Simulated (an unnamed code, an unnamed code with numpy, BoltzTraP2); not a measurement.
# Carriers in NaMgI3 (invented, perovskite type), part 2 of 2

Wanted: the gap, valleys, effective masses and constant-relaxation-time transport of NaMgI3 (invented, perovskite type).

unnamed code; DFT PBE, scalar-relativistic, plane waves, PAW.

So far, gap on the ground-state mesh (eV): step 2 (a first look on a coarse mesh) 1.17; step 3 (relaxing cell and atoms, k-mesh 6×6×6, smearing width 0.02 eV) 1.19. The relaxed cell has a = 5.815 Å (conventional setting).

## 6. Curvature at the band edges

Central differences along 13 directions give the curvature at each extremum. Two step lengths are used, which the caption names.

The input, input.yaml:

```yaml
crystal:
  lattice:
    - [5.8154901509, 0.0, 0.0]
    - [0.0, 5.8154901509, 0.0]
    - [0.0, 0.0, 5.8154901509]
  atoms:
    - { symbol: Na, position: [0.0, 0.0, 0.0] }
    - { symbol: Mg, position: [0.5, 0.5, 0.5] }
    - { symbol: I, position: [0.5, 0.5, 0.0] }
    - { symbol: I, position: [0.5, 0.0, 0.5] }
    - { symbol: I, position: [0.0, 0.5, 0.5] }
kpoints:
  mp_grid: { grid: [6, 6, 6] }
hamiltonian:
  xc: pbe
scf:
  occupations: { method: gaussian, width: 0.01 }
  n_extra_bands: 11
output:
  eigenvalues: true
  eigenstates:
    kpoints:
      - [0.0, 0.0, 0.0]
      - [0.007404512, 0.0, 0.0]
      - [0.0, 0.007404512, 0.0]
      - [0.0, 0.0, 0.007404512]
      - [0.005235781, 0.005235781, 0.0]
      - [0.005235781, -0.005235781, 0.0]
      - [0.005235781, 0.0, 0.005235781]
      - [0.005235781, 0.0, -0.005235781]
      [... 151 more points cut here ...]
checkpoint:
  read: start.run
  write: ck
  compress: false
  write_wavefunctions: false
  write_every: 100000
```

Run with:

```console
$ dft run input.yaml --threads 4 --pin off --max-ram 9216MiB --backend cpu --events-out ev --progress --plain --runs-dir out
```

Numbers of over 12 decimals in the logs are rounded to 6 here.

What it wrote:

```text
[...]
Crystal: 5 atoms, lattice volume = 196.679 Å³
Basis set: ecut = 420 eV, 3887 PW (Γ)
Bands: 46, of which v1, the nominal top of the filled ones, is band 35 counted from 1 (34 counted from 0)
Symmetry: 48 space group operations
[...]
k-points: 20 of 216
[...]
SCF iter   3: F=-25953.665530 eV  HF=-25953.665530 eV  |F-HF|=4.29e-10  |Δ(HF+E_count)|=   6.18e-9  Δρ=4.98e-7  dr2=3.61e-10  ethr=5.98e-12  ⟨swp⟩=1.0  Hψ=2601  notcnv=0
SCF 1 converged in 3 iterations: F = -25953.665530 eV  dr2 = 3.61e-10
[...]
SCF converged after 3 iterations
Free energy (F): -25953.665530 eV
[...]
Internal energy: -25953.665530 eV  (E = F + TS)
E sigma→0 (E₀):  -25953.665530 eV
Fermi energy:    4.099359 eV
[...]
--- Band table (eV; the first three rows and the last of 20) ---
  k-point 0: bands = [... 31 lower, 2.6660, 2.9674, 2.9674, 2.9674, 4.6941, 5.9195, 8.9036, 8.9036, ... 7 higher]
  k-point 1: bands = [... 31 lower, 2.5821, 2.6078, 2.9086, 2.9086, 5.1246, 6.2794, 8.9794, 9.0652, ... 7 higher]
  k-point 2: bands = [... 31 lower, 2.3323, 2.4979, 2.8692, 2.8692, 6.0210, 7.0553, 8.5300, 9.1644, ... 7 higher]
  k-point 19: bands = [... 31 lower, 2.4905, 3.5045, 3.5045, 3.5045, 6.1240, 7.9398, 7.9398, 7.9398, ... 7 higher]
```

Run time: 14 s. Hardware: 4 threads of Arm Neoverse V2, shared host; peak memory 0.91 GiB.

Numbers from this step:

| Quantity | Value |
| --- | --- |
| gap | 1.190 eV |
| least direct gap at the extrema | 1.727 eV |

Principal masses from central differences at 0.008 and 0.03 1/Å; none where several bands meet, where no mass tensor could be fitted or where the gap at the point is too small for a parabola. Band extrema:

```csv
band,point,k1,k2,k3,valleys in the zone,degeneracy,E - E_VBM (eV),direct gap there (eV),m1 (m_e),m2 (m_e),m3 (m_e),DOS mass of one valley (m_e),conductivity mass (m_e),non-parabolicity (1/eV)
conduction,Γ,0,0,0,1,1,1.19,1.727,0.235,0.235,0.235,0.235,0.235,-
valence,R,-0.5,-0.5,-0.5,1,3,0,2.619,-,-,-,-,-,-
valence,Γ,0,0,0,1,3,-0.5371,1.727,-,-,-,-,-,-
```

Cartesian directions of the cell. Directional masses, by row:

```csv
band,point,branch from the edge,offset from the edge (eV),m along 100 (m_e),m along 010 (m_e),m along 001 (m_e),m along 110 (m_e),m along 101 (m_e),m along 011 (m_e),m along 111 (m_e)
conduction,Γ,1,0,0.235,0.235,0.235,0.235,0.235,0.235,0.235
valence,R,1,0,32.3,32.3,32.3,1.74,1.74,1.74,1.33
valence,R,2,0,0.554,0.554,0.554,0.793,0.793,0.793,0.698
valence,R,3,0,0.554,0.554,0.554,0.554,0.554,0.554,0.698
valence,Γ,1,0,1.45,1.45,1.45,7.96,7.96,7.96,3.24
valence,Γ,2,0,1.45,1.45,1.45,1.43,1.43,1.43,3.24
valence,Γ,3,0,0.247,0.247,0.247,0.217,0.217,0.217,0.208
```

The band alignment (eV, zero at the valence-band maximum):

```csv
,energy (eV)
conduction Γ,1.19
valence R,0.00
valence R,0.00
valence R,0.00
valence Γ,-0.54
valence Γ,-0.54
valence Γ,-0.54
```

The refined gap is 1.190 eV, within a few meV of the value on the ground-state mesh. The valence top is threefold here, which spin–orbit coupling would split.

## 7. Transport from the interpolated bands

The bands are interpolated by star functions and summed on a fine mesh. With rigid bands and one relaxation time τ, the Seebeck coefficient is free of τ and the conductivities scale with it.

This step: DFT PBE, scalar-relativistic, plane waves, PAW (unnamed code with numpy post-processing).

This step gave:

- hole density-of-states mass at 300 K: 4.99 m_e, all valleys
- electron density-of-states mass at 300 K: 0.237 m_e, all valleys; rough where light
- gap used: 1.190 eV

Rigid bands, constant relaxation time; rows that the mesh does not resolve are left out; x, y and z agree. Transport, by row, the first 40 of 47 rows:

```csv
T (K),"doping (cm^-3, + holes)",mu - E_VBM (eV),S x (uV/K),sigma/tau x (1/(Ω m s)),kappa_e/tau x (W/(m K s)),S² sigma/tau x (W/(m K² s)),"R_H, B along z (cm³/C)",Lorenz number (1e-8 V²/K²),conductivity mass (m_e),minority/majority carriers,mean S with tau ~ 1/DOS (uV/K)
300,-1.00e21,2.195,-10.4,6.10e19,4.45e14,6.55e9,-0.0062,2.43,0.462,3.70e-38,-2.4
300,-3.00e20,1.714,-21.8,2.26e19,1.64e14,1.07e10,-0.0207,2.42,0.374,1.50e-29,-8.7
300,-1.00e20,1.47,-39,8.72e18,6.21e13,1.33e10,-0.0623,2.38,0.323,5.60e-25,-17.2
300,-3.00e19,1.324,-75.9,2.97e18,2.00e13,1.71e10,-0.209,2.24,0.284,5.40e-22,-40
300,-1.00e19,1.25,-133.7,1.07e18,6.60e12,1.91e10,-0.627,2.06,0.264,2.80e-20,-94.4
300,-3.00e18,1.2,-219.3,3.31e17,1.93e12,1.59e10,-2.1,1.94,0.256,6.60e-19,-174.7
300,-1.00e18,1.165,-307.7,1.12e17,6.35e11,1.06e10,-6.32,1.9,0.253,7.40e-18,-260.3
300,-1.00e17,1.103,-503.1,1.12e16,6.30e10,2.84e9,-63.3,1.87,0.251,8.30e-16,-454.2
300,1.00e17,0.2051,871.5,2.49e15,1.10e10,1.89e9,51,1.48,1.13,8.40e-16,854.8
300,1.00e18,0.1456,673,2.49e16,1.10e11,1.13e10,5.1,1.48,1.13,8.40e-18,656.4
300,3.00e18,0.1171,578.4,7.47e16,3.31e11,2.50e10,1.7,1.48,1.13,9.30e-19,561.8
300,1.00e19,0.0857,474.7,2.49e17,1.10e12,5.61e10,0.51,1.48,1.13,8.30e-20,458.2
300,3.00e19,0.0566,380.1,7.45e17,3.33e12,1.08e11,0.17,1.49,1.13,8.90e-21,364
300,1.00e20,0.0228,277,2.47e18,1.13e13,1.90e11,0.0509,1.53,1.14,7.30e-22,262
300,3.00e20,-0.0133,184.4,7.29e18,3.56e13,2.48e11,0.017,1.63,1.16,6.00e-23,172
300,1.00e21,-0.0739,92.5,2.28e19,1.32e14,1.95e11,0.00506,1.93,1.24,1.70e-24,84.4
600,-1.00e21,2.192,-21.6,6.07e19,8.82e14,2.84e10,-0.00621,2.42,0.464,2.60e-19,-4.5
600,-3.00e20,1.708,-42.8,2.25e19,3.19e14,4.12e10,-0.0207,2.37,0.376,9.80e-15,-18.7
600,-1.00e20,1.46,-76.6,8.58e18,1.16e14,5.03e10,-0.0626,2.26,0.329,3.60e-12,-37.9
600,-3.00e19,1.305,-138,2.86e18,3.55e13,5.44e10,-0.21,2.07,0.296,2.40e-10,-86.3
600,-1.00e19,1.215,-214.6,1.00e18,1.17e13,4.61e10,-0.63,1.95,0.282,4.10e-9,-160.3
600,-3.00e18,1.14,-310.9,3.06e17,3.49e12,2.96e10,-2.11,1.9,0.276,5.90e-8,-255.2
600,-1.00e18,1.079,-403.3,1.03e17,1.16e12,1.67e10,-6.32,1.88,0.274,5.70e-7,-347
600,-1.00e17,0.9583,-600.6,1.03e16,1.16e11,3.72e9,-63.2,1.88,0.273,5.90e-5,-544.1
600,1.00e17,0.4548,936.2,2.29e15,2.20e10,2.01e9,49.8,1.6,1.23,5.90e-5,884.1
600,1.00e18,0.3358,738.4,2.29e16,2.00e11,1.25e10,4.99,1.46,1.23,5.90e-7,723.3
600,3.00e18,0.2789,643.7,6.86e16,5.99e11,2.84e10,1.66,1.45,1.23,6.60e-8,629
600,1.00e19,0.2164,540,2.29e17,2.00e12,6.67e10,0.498,1.46,1.23,5.90e-9,525.3
600,3.00e19,0.159,445.4,6.85e17,6.01e12,1.36e11,0.166,1.46,1.23,6.50e-10,430.8
600,1.00e20,0.0944,342,2.28e18,2.02e13,2.66e11,0.0497,1.48,1.24,5.60e-11,327.5
600,3.00e20,0.0308,248.3,6.75e18,6.19e13,4.16e11,0.0165,1.53,1.25,5.40e-12,234.1
600,1.00e21,-0.0564,149,2.16e19,2.20e14,4.80e11,0.00483,1.69,1.3,3.00e-13,134.9
900,-3.00e20,1.699,-63.4,2.22e19,4.59e14,8.94e10,-0.0208,2.29,0.38,1.10e-9,-29.4
900,-1.00e20,1.444,-110.3,8.39e18,1.62e14,1.02e11,-0.0628,2.15,0.336,9.00e-8,-61.1
900,-3.00e19,1.272,-185.3,2.74e18,4.92e13,9.39e10,-0.21,2,0.309,2.70e-6,-126.1
900,-1.00e19,1.161,-269.1,9.43e17,1.64e13,6.83e10,-0.633,1.93,0.299,3.40e-5,-207.6
900,-3.00e18,1.058,-368.4,2.87e17,4.97e12,3.90e10,-2.11,1.93,0.295,4.30e-4,-306.3
900,-1.00e18,0.9703,-460.1,9.65e16,1.87e12,2.04e10,-6.3,2.15,0.293,0.004,-399.1
900,-1.00e17,0.8112,-550.7,1.33e16,1.89e12,4.03e9,-43.2,15.8,-,0.24,-572.2
900,1.00e17,0.6997,66.5,5.80e15,3.91e12,25700000,-45.9,74.9,-,0.24,-668.4
```

Mean of the diagonal. Seebeck coefficient against p-type doping:

```csv
p-type doping (cm^-3),300 K (μV/K),600 K (μV/K),900 K (μV/K)
1.0e17,872,936,66.5
1.0e18,673,738,746
3.0e18,578,644,679
1.0e19,475,540,579
3.0e19,380,445,484
1.0e20,277,342,381
3.0e20,184,248,287
1.0e21,92.5,149,186
```

The density of states has structure finer than the step of the table below, so its rows give means over 0.1 eV, whole bins alone (the curve runs from -1.5 to 2.68 eV). Peaks (eV: height): -1.24: 10.0, -0.74: 9.43, -0.56: 11.4.

Table of density of states by energy, zero at the valence-band maximum; means over each step:

```csv
energy (eV),density of states (states/eV/cell)
-1.4,4.69
-1.3,6.76
-1.2,8.49
-1.1,6.38
-1.0,5.31
-0.9,5.82
-0.8,8.30
-0.7,8.37
-0.6,10.0
-0.5,8.51
-0.4,5.14
-0.3,4.08
-0.2,3.47
-0.1,3.12
0.0,1.15
0.1,0
0.2,0
0.3,0
0.4,0
0.5,0
0.6,0
0.7,0
0.8,0
0.9,0
1.0,0
1.1,0
1.2,0.0156
1.3,0.0600
1.4,0.0950
1.5,0.130
1.6,0.165
1.7,0.198
1.8,0.228
1.9,0.267
2.0,0.304
2.1,0.335
2.2,0.377
2.3,0.417
2.4,0.475
2.5,0.586
2.6,0.694
```

The hot, lightly doped rows show conduction by both carriers. Its onset is set by the gap, which a semilocal level does not get right.

Settings: bands on 10×10×10 points, 416 star functions (5 a point), sums on 70×70×70; no shift of the gap.

The thermal density-of-states mass of electrons, 0.24 mₑ, agrees with 0.23 mₑ from the curvature and the valley count.

## 8. The same bands in BoltzTraP2

BoltzTraP2 reads the same dense bands, as an independent check.

This step: DFT PBE, scalar-relativistic, plane waves, PAW; rigid bands, constant relaxation time (BoltzTraP2 26.3.1).

Run with:

```console
$ btp2 -vv -n 4 interpolate -m 5 -e -0.1 -E 0.1 boltztrap.boltztrap
$ btp2 -vv -n 4 integrate interpolation.bt2 300:1000:300
```

What it wrote:

```text
[... loader messages cut ...]
INFO    │ successfully loaded a VASP calculation
INFO    │ Fermi energy: 0.150649
INFO    │ Number of independent second-order linear response tensors: 1
INFO    │ Nvalence (before BANDANA) = 70.0
INFO    │ BANDANA output
INFO    │ 28 0.014429 0.055515 True
INFO    │ 29 0.040345 0.097974 True
INFO    │ 30 0.058088 0.097974 True
INFO    │ 31 0.068757 0.098683 True
INFO    │ 32 0.081655 0.128788 True
INFO    │ 33 0.090981 0.128788 True
INFO    │ 34 0.103907 0.128788 True
INFO    │ 35 0.172505 0.271216 True
INFO    │ 36 0.217539 0.316011 True
INFO    │ Nvalence (after BANDANA chops off low and high lying bands) = 14.0
INFO    │ there are 56 irreducible k points in the input
INFO    │ 280 irreducible k points have been requested
INFO    │ 48 unique rotations
INFO    │ 13440 total k points in the sphere
INFO    │ 393 irreducible k points have been generated
INFO    │ the interpolation took 0.0258 s
INFO    │ about to save the results to <dir>
INFO    │ saving the results took 0.0227 s
INFO    │ successfully loaded a BT2 calculation
INFO    │ Fermi energy: 0.150649
INFO    │ sucessfully loaded interpolation.bt2
INFO    │ rebuilding the bands took 0.132 s
INFO    │ computing the DOS took 0.104 s
INFO    │ smoothing the DOS took 0.000594 s
INFO    │ Temperatures: [300. 600. 900.]
INFO    │ Fermi level from DFT: 0.150649
INFO    │ Refined Fermi level: 0.150445
INFO    │ Intrinsic chemical potential for each T: [0.15044522 0.15044522 0.15044522]
INFO    │ Chemical potentials: [0.04077759 0.04125234 0.0417271  0.04220185 0.0426766  0.04315135
INFO    │  ...
INFO    │ computing the FD moments took 0.124 s
INFO    │ trace output file: interpolation.trace
INFO    │ conductivity/seebeck output file: interpolation.condtens
INFO    │ Hall coefficient output file: interpolation.halltens
INFO    │ JSON output file: interpolation.btj
```

Wall time 3.4 s (4 threads); peak memory 0.91 GiB; 3.6 s of CPU time.

Resolved: 1.6 or more steps of the interpolation mesh to the thermal or Fermi wavevector, and some 400 points in the thermal shell; interpolated between the rows of .condtens and .halltens to the stated doping; x, y and z agree. Transport, by row:

```csv
T (K),"doping (cm^-3, + holes)",mu - E_VBM (eV),S x (uV/K),sigma/tau x (1/(Ω m s)),kappa_e/tau x (W/(m K s)),"R_H xyz, B along z (cm³/C)",resolved by the mesh
300,-1.00e21,2.196,-18.8,6.10e19,4.51e14,-0.00617,yes
300,-3.00e20,1.717,-18.9,2.29e19,1.69e14,-0.0205,no
300,-1.00e20,1.469,-38.7,8.32e18,6.52e13,-0.0653,no
300,-3.00e19,1.323,-73.2,2.88e18,2.18e13,-0.216,no
300,-1.00e19,1.25,-139.2,1.07e18,6.43e12,-0.624,no
300,-1.00e18,1.164,-308.7,1.08e17,6.38e11,-6.53,no
300,1.00e18,0.1459,673,2.46e16,1.12e11,5.15,yes
300,1.00e19,0.086,474.8,2.46e17,1.12e12,0.515,yes
300,3.00e19,0.0568,380.4,7.36e17,3.38e12,0.172,yes
300,1.00e20,0.023,277.6,2.44e18,1.14e13,0.0514,yes
300,3.00e20,-0.0135,185.6,7.24e18,3.57e13,0.017,yes
300,1.00e21,-0.0742,92.7,2.29e19,1.31e14,0.00501,yes
600,-1.00e21,2.191,-22.2,6.09e19,8.77e14,-0.0062,yes
600,-3.00e20,1.711,-45.4,2.27e19,3.18e14,-0.0205,yes
600,-1.00e20,1.46,-74.6,8.49e18,1.16e14,-0.0633,no
600,-3.00e19,1.304,-137.9,2.87e18,3.51e13,-0.209,no
600,-1.00e19,1.214,-215.2,1.00e18,1.16e13,-0.629,yes
600,-1.00e18,1.078,-404.4,1.02e17,1.15e12,-6.35,yes
600,1.00e18,0.3358,738.7,2.28e16,1.98e11,4.99,yes
600,1.00e19,0.2165,540.4,2.28e17,1.99e12,0.498,yes
600,3.00e19,0.159,445.8,6.84e17,6.00e12,0.166,yes
600,1.00e20,0.0944,342.4,2.27e18,2.02e13,0.0497,yes
600,3.00e20,0.0307,248.6,6.75e18,6.18e13,0.0165,yes
600,1.00e21,-0.0565,149,2.17e19,2.20e14,0.00482,yes
900,-1.00e21,2.185,-33,6.04e19,1.32e15,-0.00623,yes
900,-3.00e20,1.7,-65.1,2.24e19,4.56e14,-0.0206,yes
900,-1.00e20,1.443,-109.1,8.32e18,1.63e14,-0.0634,yes
900,-3.00e19,1.272,-184.4,2.73e18,4.88e13,-0.211,no
900,-1.00e19,1.16,-268.6,9.43e17,1.62e13,-0.633,yes
900,-1.00e18,0.9696,-460,9.64e16,1.84e12,-6.31,yes
900,1.00e18,0.5418,745.9,2.18e16,1.31e12,4.05,yes
900,1.00e19,0.3633,578.9,2.14e17,2.86e12,0.475,yes
900,3.00e19,0.2775,484.6,6.40e17,8.31e12,0.158,yes
900,1.00e20,0.1819,381.1,2.13e18,2.77e13,0.0474,yes
900,3.00e20,0.0905,287,6.32e18,8.42e13,0.0157,yes
900,1.00e21,-0.0252,186,2.04e19,2.91e14,0.00455,yes
```

Where its mesh resolves the carriers it lies within 9 µV/K of the own sums, in the mean over directions.

## 9. Summary of results

```json
{"gap": "1.190 eV, indirect", "valence-band maximum": "R", "conduction-band minimum": "Γ", "electron masses (mₑ)": "0.235, 0.235, 0.235", "hole masses along [100], from the top branch down (mₑ)": "32.3, 0.554, 0.554", "hole masses along [111], from the top branch down (mₑ)": "1.33, 0.698, 0.698", "Seebeck coefficient at 300 K, n-type 1e19 cm⁻³ (x, y, z)": "-134, -134, -134 µV/K", "Seebeck coefficient at 300 K, p-type 1e19 cm⁻³ (x, y, z)": "475, 475, 475 µV/K"}
```

**Reading.** NaMgI3 (invented, perovskite type) has an indirect gap of 1.19 eV at this level, from R to Γ, with conductivity masses of 0.23 mₑ (from the curvature) for electrons and 1.1 mₑ (thermal average) for holes. The conduction valley is nearly isotropic. The valence top is 3-fold degenerate, so holes have several branches whose masses depend on direction. Spin–orbit coupling, left out here, would split a branch off, which lowers the hole density of states and the p-type Seebeck coefficient. At 1e20 cm⁻³ and 300 K the power factor over τ is larger for holes, by a factor of 14; equal relaxation times are assumed, which favours heavy bands. At low doping and high temperature, carriers excited across this gap cut the Seebeck coefficient and raise the Lorenz number. BoltzTraP2 and the finer own interpolation differ by 0 µV/K in the median over 27 shared points, 8 at most. Between 1e17 and 1e18 cm⁻³ the Seebeck coefficient of holes falls by 198 µV/K, the (k/e) ln 10 = 198 µV/K a decade of a non-degenerate gas. At 300 K and 1e18 cm⁻³ the holes give a Lorenz number of 1.48e-8 V²/K², against 1.86e-8 for one parabolic band: bands that are flat along one direction or narrow against kT pull it down (1.49e-8 in two dimensions). Semilocal functionals usually give gaps that are too small, and light masses that are too light along with them. Spin–orbit coupling is left out, which can shift and split bands of the heavier elements. The structure was built on a prototype and is not known to exist; its stability against other structures was not tested. A zone-centre mode is imaginary: this structure is unstable and would distort.

[Launcher and loader lines and one remark on files are left out of these logs.]

[Logs are printed without paths, hosts, clocks, repeated set-up lines and the standing remarks that a program may print on its own settings, such as how far it seeks lower states.]

[Hosts, paths, dates, database ids (printed as entryN), source tags and the programs' standing remarks are cut or masked in the printed files.]
